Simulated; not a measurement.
# λ, α²F and ρ(T) of CdAg in the L11 ordering, part 2 of 5

Each step names its level of theory.

So far. Step 3 (Relaxation): The largest force is now zero by symmetry and the largest stress component 0.0090 GPa. Step 4 (Relaxing tightly for phonons): The largest force is now zero by symmetry and the largest stress component 0.0047 GPa, small enough for phonons.

The structure was built from a prototype and need not be the compound's stable phase.

### Step 5. Phonons by linear response: q 2×2×2, k 6×6×6

Level of this step: DFT PBEsol, scalar-relativistic, plane waves, PAW.

Couplings are defined for a stable lattice alone, so phonons come first.

Input file input.yaml:

```yaml
crystal:
  lattice:
    - [4.1277002302, 2.0174182267, 2.0174182267]
    - [2.0174182267, 4.1277002302, 2.0174182267]
    - [2.0174182267, 2.0174182267, 4.1277002302]
  atoms:
    - { symbol: Ag, position: [0.0, 0.0, 0.0] }
    - { symbol: Cd, position: [0.5, 0.5, 0.5] }
kpoints:
  mp_grid: { grid: [6, 6, 6] }
hamiltonian:
  xc: pbesol
scf:
  occupations: { method: methfessel_paxton, width: 0.2 }
output:
  eigenvalues: true
phonons:
  method: dfpt
  qmesh: [2, 2, 2]
  temperatures: { t_max: 1000, t_step: 50 }
  qpath:
    path:
      - [[0.0, 0.0, 0.0], [0.5, 0.5, 0.5], [0.81105363, 0.18894637, 0.5]]
      - [[0.5, -0.18894637, 0.18894637], [0.5, 0.0, 0.0], [0.0, 0.0, 0.0], [0.34447319, -0.34447319, 0.0]]
      - [[0.65552681, 0.0, 0.34447319], [0.5, 0.0, 0.5], [0.0, 0.0, 0.0]]
    npoints: 10
```

Launch:

```
$ dft run input.yaml --threads 4 --pin off --max-ram 8192MiB --backend cpu --events-out ev --progress --plain --runs-dir out
```

Numbers of over 12 decimals in the logs are rounded to 6 here.

Log:

```text
[...]
Crystal: 2 atoms, lattice volume = 36.350 Å³
Basis set: ecut = 420 eV, 687 PW (Γ), exchange–correlation on 72×72×72 points (8 copies of the dense FFT grid, shifted against one another)
Bands: 24, of which v1, the nominal top of the filled ones, is band 20 counted from 1 (19 counted from 0)
Symmetry: 12 space group operations
k-points: 32 of 216
[...]
SCF iter   1: F=—  HF=-15706.463401 eV  |F-HF|=—  |Δ(HF+E_count)|=         —  Δρ=7.37e-3  dr2=1.69e-2  ethr=1.77e-3  ⟨swp⟩=4.7  Hψ=2786  notcnv=0
[...]
SCF iter   8: F=-15706.458443 eV  HF=-15706.458443 eV  |F-HF|=9.09e-12  |Δ(HF+E_count)|=  1.46e-10  S|Δr|=    0.00e0  Δρ=1.54e-7  dr2=8.70e-12  ethr=1.00e-12  ⟨swp⟩=4.7  Hψ=3576  notcnv=0
SCF 1 converged in 8 iterations: F = -15706.458443 eV  dr2 = 8.70e-12
[...]
phonons: the bands overlap, so this run is a metal and interpolates without the dipole-dipole term. If the crystal is really an insulator or semiconductor, its LO-TO splitting is missing
NSCF: frozen V_eff on 32 k-points
[...]
DFPT response loops at q = (0, 0, 0) (fractional): preconditioner auto → Kerker (q_TF=auto, 2.760 Å⁻¹) (partly filled bands, converged f_vac=0.000); β = 1.00, the filter's whole step (`scf.mixing.beta` (0.50) is not read by the response loops under this deck's `scf.mixing.preconditioner`; to damp them name `kerker` or `kerker_dos`, under which they read `scf.mixing.beta`, and type it under 1.00, their step now; both keys bind the ground state too); Broyden in place of MSR1
[...]
SCF converged after 8 iterations
Stability not checked: this state was not tested for a lower state beside it, because cold or Methfessel-Paxton smearing, or corrected tetrahedra, fill the levels in a way that the test cannot read (fill_not_monotonic; see scf.lower_state_search)
Free energy (F): -15706.458443 eV
[...]
Internal energy: -15706.459640 eV  (E = F + TS)
E sigma→0 (E₀):  -15706.458742 eV
Entropy (-TS):   0.001196 eV (0.598 meV/atom)
Fermi energy:    16.937556 eV
[...]
--- Band table (eV; the first three rows and the last of 32) ---
  k-point 0: bands = [... 16 lower, 12.2028, 12.9816, 12.9816, 15.3843, 18.6019, 30.3213, 31.5107, 31.6451]
  k-point 1: bands = [... 16 lower, 12.3391, 12.5115, 12.8825, 16.5587, 19.1966, 26.8256, 30.0488, 30.0853]
  k-point 2: bands = [... 16 lower, 12.6751, 12.8893, 13.1976, 18.3011, 20.5444, 22.1577, 25.2717, 28.1016]
  k-point 31: bands = [... 16 lower, 12.1308, 12.1308, 12.8672, 12.8672, 26.2713, 26.6770, 31.3419, 32.0756]
--- Phonons (Γ-DFPT): 2 representative perturbations + reference (Σ response iterations 6) ---
  ASR residual: 7.814e-5 → 0.000e0 eV/Å²; symmetrization residual: 5.975e-6 eV/Å²
  ASR residual per site (eV/Å²): 7.36e-5 7.81e-5
  Γ frequencies (cm⁻¹): 0.00 0.00 0.00 76.83 76.83 164.33
--- Phonons (arbitrary-q DFPT): 4 irreducible q on the 2×2×2 mesh ---
  q = [0.0000, 0.0000, 0.0000] (star 1, of the zone-centre solve; hermiticity 4.56e-6, symmetrization 6.64e-12): -0.00 0.00 0.00 76.83 76.83 164.33
  q = [0.0000, 0.0000, -0.5000] (star 3, 4 solved perturbations in 360 linear systems a pass and spin channel, the states on 112 of 216 k-point pairs; hermiticity 1.57e-6, symmetrization 1.11e-12): 80.37 85.73 99.63 102.76 126.77 152.33
[...]
q = [-0.5000, -0.5000, -0.5000] (star 1, 2 solved perturbations on 68 of 216 k-point pairs; hermiticity 8.33e-13, symmetrization 3.98e-12): 53.13 53.13 53.27 53.27 117.88 127.24
  sum rule: each row above includes the acoustic sum rule's correction from the zone centre's row sums; it moved no ω² by more than (0.56 cm⁻¹)²
  mesh force constants: q→R imaginary residual 1.97e-17; ASR residual 7.814e-5 → 0.000e0 eV/Å²; symmetrization residual 2.665e-15 eV/Å²
  interpolated dispersion: 73 rows × 6 modes
  density of states and harmonic sums: on the 24×24×24 q-mesh, interpolated from the force constants of a 2×2×2 supercell (no non-analytic term)
  largest difference from the sums on the solved wave vectors: F 8.12e-2 eV, S 1.14e-4 and C_V 3.23e-5 eV/K
  zero-point energy: 0.037182 eV/cell   skipped modes (ω ≤ 0): 3   left out of the sums: 3.62e-5 of the cell's modes: C_V's classical limit lies that fraction below 3 k_B per atom; for a crystal, a wire or a layer, F and S can be off by more, and a phonons.interpolated_qmesh denser along its periods is the remedy for the sampling
```

The job ended after 38 s (4 threads of Arm Neoverse V2, shared host; peak memory 0.63 GiB; 2.4 min of CPU time).

This step gave:

```yaml
zero_point_energy: 0.03718 eV/cell
share_of_imaginary_modes_in_the_plain_interpolation_between_solved_wavevectors: 0
highest_frequency_solved_or_plainly_interpolated: 165.4 cm⁻¹
debye_temperature_second_moment: 195 K
```

Solved on the 2×2×2 mesh alone; all other wavevectors are interpolated. Phonon branches along the path, in cm⁻¹:

| point | branch 1 | branch 2 | branch 3 | branch 4 | branch 5 | branch 6 |
| --- | --- | --- | --- | --- | --- | --- |
| Γ | 0 | 0 | 0 | 77 | 77 | 164 |
| halfway | 28 | 28 | 69 | 71 | 71 | 154 |
| T | 53 | 53 | 53 | 53 | 118 | 127 |
| halfway | 69 | 69 | 87 | 93 | 130 | 136 |
| H2 | 74 | 87 | 108 | 120 | 137 | 148 |
| jump to H0 | 74 | 87 | 108 | 120 | 137 | 148 |
| halfway | 77 | 87 | 112 | 116 | 127 | 146 |
| L | 80 | 86 | 100 | 103 | 127 | 152 |
| halfway | 51 | 56 | 82 | 94 | 117 | 146 |
| Γ | 0 | 0 | 0 | 77 | 77 | 164 |
| halfway | 42 | 74 | 91 | 104 | 123 | 142 |
| S0 | 74 | 88 | 106 | 129 | 131 | 147 |
| jump to S2 | 74 | 88 | 106 | 129 | 131 | 147 |
| halfway | 67 | 82 | 93 | 111 | 142 | 160 |
| F | 63 | 67 | 96 | 100 | 147 | 165 |
| halfway | 45 | 46 | 89 | 98 | 116 | 149 |
| Γ | 0 | 0 | 0 | 77 | 77 | 164 |

The phonon branches as a text plot (rows in cm⁻¹; labels by their first letter):

```
    162 |**                          *****          *****      **
    155 |  *         *       *     **     *        *     *   **
    148 |           * **   ** **  *        *      *  **** ***
    141 |   *      * ** ***     **          * ****  *    **
    134 |    *    ***  ***                   ***** *
    127 |     *****       ***** **                *        *
    121 |     ****     ***     *  *         *    * *
    114 |    *        * ****  * *          * *****  *       *
    107 |            * *   ***   * *        *     *  *
    100 |           ***     **            *   **   *  ********
     93 |   *     **          *   * *      *******  ****  **  *
     86 |         *  *************   *   * * *    **        ** *
     79 |*       *  *     ******  *********         *         ***
     72 | **    **********     **         * *    *** *        *
     65 |  **   * *              *              *   ******
     59 |    * * *               ** *      *  **         **
     52 |    ****                 *      *   *             *   *
     45 | *                        * *    * *               *
     38 |   *                      **                        *
     31 |  *                        *    * *                  *
     24 |                            ** * *                     *
     17 |**                          *  **                     *
     10 |                             * *                       *
      3 |*                             *
         Γ    T       H|H    L         Γ         S|S   F        Γ
```

Lowest modes at the softest wavevector of the mesh. The modes at q = (0.500, 0.500, 0.500) (shares of kinetic energy by element, %):

| mode | frequency (cm⁻¹) | Ag % | Cd % |
| --- | --- | --- | --- |
| 1 | 53.1 | 0 | 100 |
| 2 | 53.1 | 0 | 100 |
| 3 | 53.3 | 100 | 0 |
| 4 | 53.3 | 100 | 0 |
| 5 | 117.9 | 100 | 0 |
| 6 | 127.2 | 0 | 100 |

Displacements in mode 1 (53.1 cm⁻¹), the largest set to 1, in the home cell (x, y, z of the real part, then of the imaginary part):
```
Ag1  0.00  0.00  0.00  0.00  0.00  0.00
Cd2 -0.56 -0.44  1.00 -0.10  0.11 -0.01
```

Displacements in mode 6 (127.2 cm⁻¹), the largest set to 1, in the home cell:
```
Ag1  0.00  0.00  0.00
Cd2 -1.00 -1.00 -1.00
```

Among the solved wavevectors the lowest mode, translations apart, is 53.1 cm⁻¹, so these are real on this k mesh.

(Continued in part 3 of 5.)

[Logs are printed without paths, hosts, clocks, repeated set-up lines and the standing remarks that a program may print on its own settings, such as how far it seeks lower states.]

[Hosts, paths, dates, database ids (printed as entryN), source tags and the programs' standing remarks are cut or masked in the printed files.]
